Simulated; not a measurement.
# One crystal, many levels of theory: SnC (honeycomb monolayer), part 2 of 2

Aim: the gap of SnC (honeycomb monolayer) at several levels of theory on one structure, with the time that each takes.

Density functionals, hybrids and G0W0, plane waves, PAW. Known limits of the many-body steps: not at the basis limit; coarse mesh for a sheet; no spin-orbit coupling.

So far. Step 4 (HSE06 on the 6×6×1 mesh): The gap stands +0.83 eV against PBE. Step 5 (PBE0 on the 6×6×1 mesh): The gap stands +1.51 eV against PBE.

In doubt: masses and optical values from hybrid runs of this build are listed as unsure (step 7), which bears on the screening that GW takes from such a start.

## (6) G0W0@PBE, 6×6×1 mesh, 503 empty bands, screening to 90 eV, PAW set soft_1 files

Now the one-shot GW correction: screening in the RPA, then the self-energy of the levels asked for. This step takes PAW set soft_1 files.

This step: G0W0 on PBE, plane waves, PAW; PAW set soft_1.

Input file input.yaml:

```yaml
crystal:
  lattice:
    - [3.5943017219, 0.0, 0.0]
    - [-1.7971508609, 3.1127566001, 0.0]
    - [0.0, 0.0, 23.2]
  atoms:
    - { symbol: Sn, position: [0.3333333333, 0.6666666667, 0.4999116501] }
    - { symbol: C, position: [0.6666666667, 0.3333333333, 0.5000883499] }
  periodic: [true, true, false]
kpoints:
  mp_grid: { grid: [6, 6, 1] }
hamiltonian:
  xc: pbe
  pseudopotentials: { kind: paw, paw: { folder: soft_1 } }
scf:
  occupations: { method: fixed }
  convergence: { dr2_threshold: 1.0e-10 }
gw:
  n_empty_bands: 503
  ecut_chi: 90.0
  qp_bands: [v2, c2]
  qp_kpoints: band_edges
  screening: { model: contour_deformation }
```

Launch:

```
dft run input.yaml --threads 4 --pin off --max-ram 17510MiB --backend cpu --events-out ev --progress --plain --runs-dir out
```

Numbers of over 12 decimals in the logs are rounded to 6 here.

The program printed:

```text
[...]
Crystal: 2 atoms, lattice volume = 259.566 Å³
Basis set: ecut = 420 eV, 4985 PW (Γ)
Bands: 13, of which v1, the nominal top of the filled ones, is band 9 counted from 1 (8 counted from 0)
Symmetry: 6 space group operations
[...]
k-points: 7 of 36 (time reversal used)
[...]
1    11     -0.4045    -3.6866    -2.8622    -6.8798  0.7382    -0.0640    -0.0734  root
[...]
6     8     -9.1466   -16.9430     3.1608   -13.2286  0.6259    -9.7293    -9.7003  root
     6     9     -4.5323   -15.4065     1.4269   -13.5400  0.6779    -4.9822    -4.9719  root
     6    10     -2.4952    -6.8316    -3.2775   -10.4020  0.7201    -2.1979    -2.2023  root
     6    11      0.6020    -8.7067    -5.0967   -14.4555  0.6371     1.2901     1.2540  root
[key lines of the parts left out:]
SCF converged after 12 iterations
Free energy (F): -6272.571377 eV
Fermi energy:    -4.532275 eV
```

Wall time 3.5 min (4 threads of Arm Neoverse V1, shared host); peak memory 4.3 GiB.

Numbers from this step:

```
bands summed                                 : 512
plane waves in the screening matrix          : 497
G0W0 gap on the mesh                         : 1.962 eV
k of the valence top                         : 0.3333, 0.3333, 0
k of the conduction bottom                   : 0, 0, 0
starting gap on the mesh                     : 0.9237 eV
least direct G0W0 gap on the computed points : 2.639 eV
```

The gap on the mesh goes from 0.92 eV to 1.96 eV, a correction of +1.04 eV. Between the two edge states, bare exchange in place of the xc potential would open the gap by 5.82 eV, and correlation takes back 4.78 eV.

## (7) G0W0@HSE06, 6×6×1 mesh, 233 empty bands, screening to 54 eV, PAW set soft_1 files

One-shot GW remembers its start. Another functional's orbitals and levels show by how much. Bands and cutoff are not those of the step before, so part of the change comes from them.

This step: G0W0 on HSE06, plane waves, PAW; PAW set soft_1.

input.yaml, the sections that differ from step 6:

```yaml
hamiltonian:
  xc: hse06
  pseudopotentials: { kind: paw, paw: { folder: soft_1 } }
scf:
  occupations: { method: fixed }
gw:
  n_empty_bands: 233
  ecut_chi: 54.0
  qp_bands: [v2, c2]
  qp_kpoints: band_edges
  screening: { model: contour_deformation }
# crystal, kpoints: as in step 6
```

The program printed:

```text
[...]
Crystal: 2 atoms, lattice volume = 259.566 Å³
Basis set: ecut = 420 eV, 4985 PW (Γ)
Bands: 13, of which v1, the nominal top of the filled ones, is band 9 counted from 1 (8 counted from 0)
Symmetry: 6 space group operations
[...]
k-points: 7 of 36 (time reversal used)
[...]
1    10     -1.9013    -7.8032    -2.8925   -11.3278  0.7765    -1.2574    -1.2692  root
     1    11     -0.1057    -2.3323    -1.8655    -4.4741  0.8298     0.1725     0.1706  root
[...]
6     8     -9.9697   -16.9811     2.8558   -14.1074  0.6912    -9.9877    -9.9877  root
     6     9     -4.9277   -15.4261     1.5072   -13.8395  0.7399    -5.0073    -5.0071  root
     6    10     -2.1809    -6.4512    -2.9194    -9.8207  0.7772    -1.7253    -1.7309  root
     6    11      1.3870    -8.0709    -4.1832   -12.9083  0.7000     2.0552     2.0412  root
[key lines of the parts left out:]
Free energy (F): -6276.621936 eV
Fermi energy:    -4.927683 eV
```

It took 2.7 min on 4 threads; peak memory 1.6 GiB.

This step gave:

```yaml
bands_summed: 242
plane_waves_in_the_screening_matrix: 231
g0w0_gap_on_the_mesh: 2.546 eV
k_of_the_valence_top: 0.3333, 0.3333, 0
k_of_the_conduction_bottom: 0, 0, 0
starting_gap_on_the_mesh: 1.756 eV
least_direct_g0w0_gap_on_the_computed_points: 3.132 eV
```

Against the run with 6×6×1 mesh, 503 empty bands, screening to 90 eV, PAW set soft_1 files on PBE, the gap moves by +0.58 eV, while the start moved by +0.83 eV.

## (8) The ladder

Times are wall times on 4 threads of Arm Neoverse V1, shared host, good to a factor of about two. G0W0 rows are gaps on the mesh, lowered by the amount that the mesh misses the start's edges, a rough step that assumes the same correction there, and left as they are where G0W0 moved an edge. Each GW time includes its own self-consistent start, and the row with a band path holds that path's cost.

```csv
level,mesh,"empty bands, cutoff",gap (eV),least direct gap (eV),time
PBE,6×6×1,-,0.92,1.60,2.3 s
PBE+SOC,9×9×1,-,0.92,1.55,15 s
HSE06,6×6×1,-,1.76,2.50,41 s
PBE0,6×6×1,-,2.43,3.18,38 s
G0W0@PBE,6×6×1,"503, 90 eV",1.96,-,3.5 min
G0W0@HSE06,6×6×1,"233, 54 eV",2.55,-,2.7 min
```

## (9) Summary of results

```
PBE              : 0.92 eV
PBE+SOC          : 0.92 eV
HSE06            : 1.76 eV
PBE0             : 2.43 eV
G0W0@PBE         : 1.96 eV (512 bands)
G0W0@HSE06       : 2.55 eV (242 bands)
how G0W0 is read : gap on the mesh, lowered by the amount that the mesh misses the start's edges, a rough step that assumes the same correction there
known limits     : not at the basis limit; coarse mesh for a sheet; no spin-orbit coupling
```

What this shows: The lowest rung within 0.25 eV of G0W0@PBE is HSE06 (1.76 eV), though that yardstick moves with the start of G0W0. Of the functionals, HSE06 lies nearest G0W0@PBE (−0.21 eV), at 0.19 times its time. The G0W0 values span 0.58 eV over their starting points, which themselves span 0.83 eV; the highest and lowest are at different counts of bands, so the spread is not like for like. PBE0 lies 0.67 eV above HSE06, from the long-range exchange that HSE06 screens away. Spin-orbit coupling changes the gap by about a hundredth of an eV at most, on unlike meshes. The G0W0 rows differ in bands and cutoff, so their differences hold a basis part of either sign. Bands and cutoff are finite, so the gap is not at the basis limit. The miss can reach some tenths of an eV and take either sign; the mesh is an error of its own. The mesh in the plane is coarse for a sheet; gap and any exciton binding can still move on denser ones.

[Paths, hosts, dates, memory and timing lines, banners, echoed tables and standing remarks are left out of the program output.]

[Logs are printed without paths, hosts, clocks, repeated set-up lines and the standing remarks that a program may print on its own settings, such as how far it seeks lower states.]

[Runs of the session that timed out or met a known fault of the program may be left out.]

[Cells called generated may have been cut or substituted from an entry of the Crystallography Open Database or the Materials Project.]

[Hosts, paths, dates, database ids (printed as entryN), source tags and the programs' standing remarks are cut or masked in the printed files.]
